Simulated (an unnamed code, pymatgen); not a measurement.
## Powder patterns of SrReS3 with pymatgen

Aim: the powder lines of SrReS3, from the structure by a short script. The structure is made up (other elements in a known structure type) and was relaxed with DFT (PBEsol) in that symmetry; it need not be stable.

Library: pymatgen 2026.9.24; kinematic powder neutron diffraction, constant wavelength, bound coherent scattering lengths of natural elements, Lorentz factor 1/(sin² θ cos θ), nuclear scattering alone.

## Run 1: neutrons of λ = 1.594 Å

run.py:

```python
from pymatgen.analysis.diffraction.neutron import NDCalculator
from pymatgen.core import Lattice, Structure

s = Structure.from_spacegroup(
    "Pm-3m", Lattice.cubic(4.6772),
    ["Re", "Sr", "S"],
    [[0, 0, 0],
     [0.5, 0.5, 0.5],
     [0, 0, 0.5]], tol=1e-3)
print(s.composition.formula, "|", len(s), "sites | density %.3f g/cm^3" % s.density)
calc = NDCalculator(wavelength=1.594, debye_waller_factors={"Re": 0.31, "Sr": 0.33, "S": 0.43})
pat = calc.get_pattern(s, two_theta_range=(0, 125))
print("2theta      d       I   hkl x multiplicity")
for tt, d, i, hkls in zip(pat.x, pat.d_hkls, pat.y, pat.hkls):
    if i >= 0.1:
        print("%7.3f %7.4f %7.2f  " % (tt, d, i) + " ".join("(" + " ".join(map(str, h["hkl"])) + ")x%d" % h["multiplicity"] for h in hkls))
```

```console
$ python run.py
```

```text
Sr1 Re1 S3 | 5 sites | density 6.005 g/cm^3
2theta      d       I   hkl x multiplicity
 19.622  4.6772   13.99  (1 0 0)x6
 27.889  3.3073  100.00  (1 1 0)x12
 34.332  2.7004   10.01  (1 1 1)x8
 39.852  2.3386   86.80  (2 0 0)x6
 44.795  2.0917   11.56  (2 1 0)x24
 49.341  1.9095   69.31  (2 1 1)x24
 57.628  1.6536   90.15  (2 2 0)x12
 61.488  1.5591    8.36  (3 0 0)x6 (2 2 1)x24
 65.212  1.4791   43.66  (3 1 0)x24
 68.826  1.4102    8.66  (3 1 1)x24
 72.355  1.3502   42.09  (2 2 2)x8
 75.815  1.2972    4.89  (3 2 0)x24
 79.224  1.2500   66.39  (3 2 1)x48
 85.938  1.1693   25.28  (4 0 0)x6
 89.269  1.1344    8.03  (4 1 0)x24 (3 2 2)x24
 92.597  1.1024   42.03  (3 3 0)x12 (4 1 1)x24
 95.934  1.0730    5.65  (3 3 1)x24
 99.292  1.0459   88.49  (4 2 0)x24
102.682  1.0206    7.17  (4 2 1)x48
106.117  0.9972   25.65  (3 3 2)x24
113.188  0.9547   83.95  (4 2 2)x24
116.861  0.9354    4.35  (5 0 0)x6 (4 3 0)x24
120.657  0.9173   76.95  (4 3 1)x48 (5 1 0)x24
124.609  0.9001    6.97  (5 1 1)x24 (3 3 3)x8
```

Time and hardware: 0.84 s on 4 threads of Intel(R) Xeon(R) 6975P-C (Granite Rapids) (shared host), peak memory 0.16 GiB.

24 lines are printed; the strongest is 110 at 27.89° (d = 3.307 Å).

**Reading.** The cell of run 1 is cubic, Pm-3m. In the true structure no condition holds for general hkl: the lattice is primitive. The space group sets no further condition on zones or rows. Absences alone leave P23, Pm-3, P432, P-43m and Pm-3m; intensities must choose among them.

[Logs are printed without paths, hosts, clocks, repeated set-up lines and the standing remarks that a program may print on its own settings, such as how far it seeks lower states.]

[A formula made up here can match a known compound.]
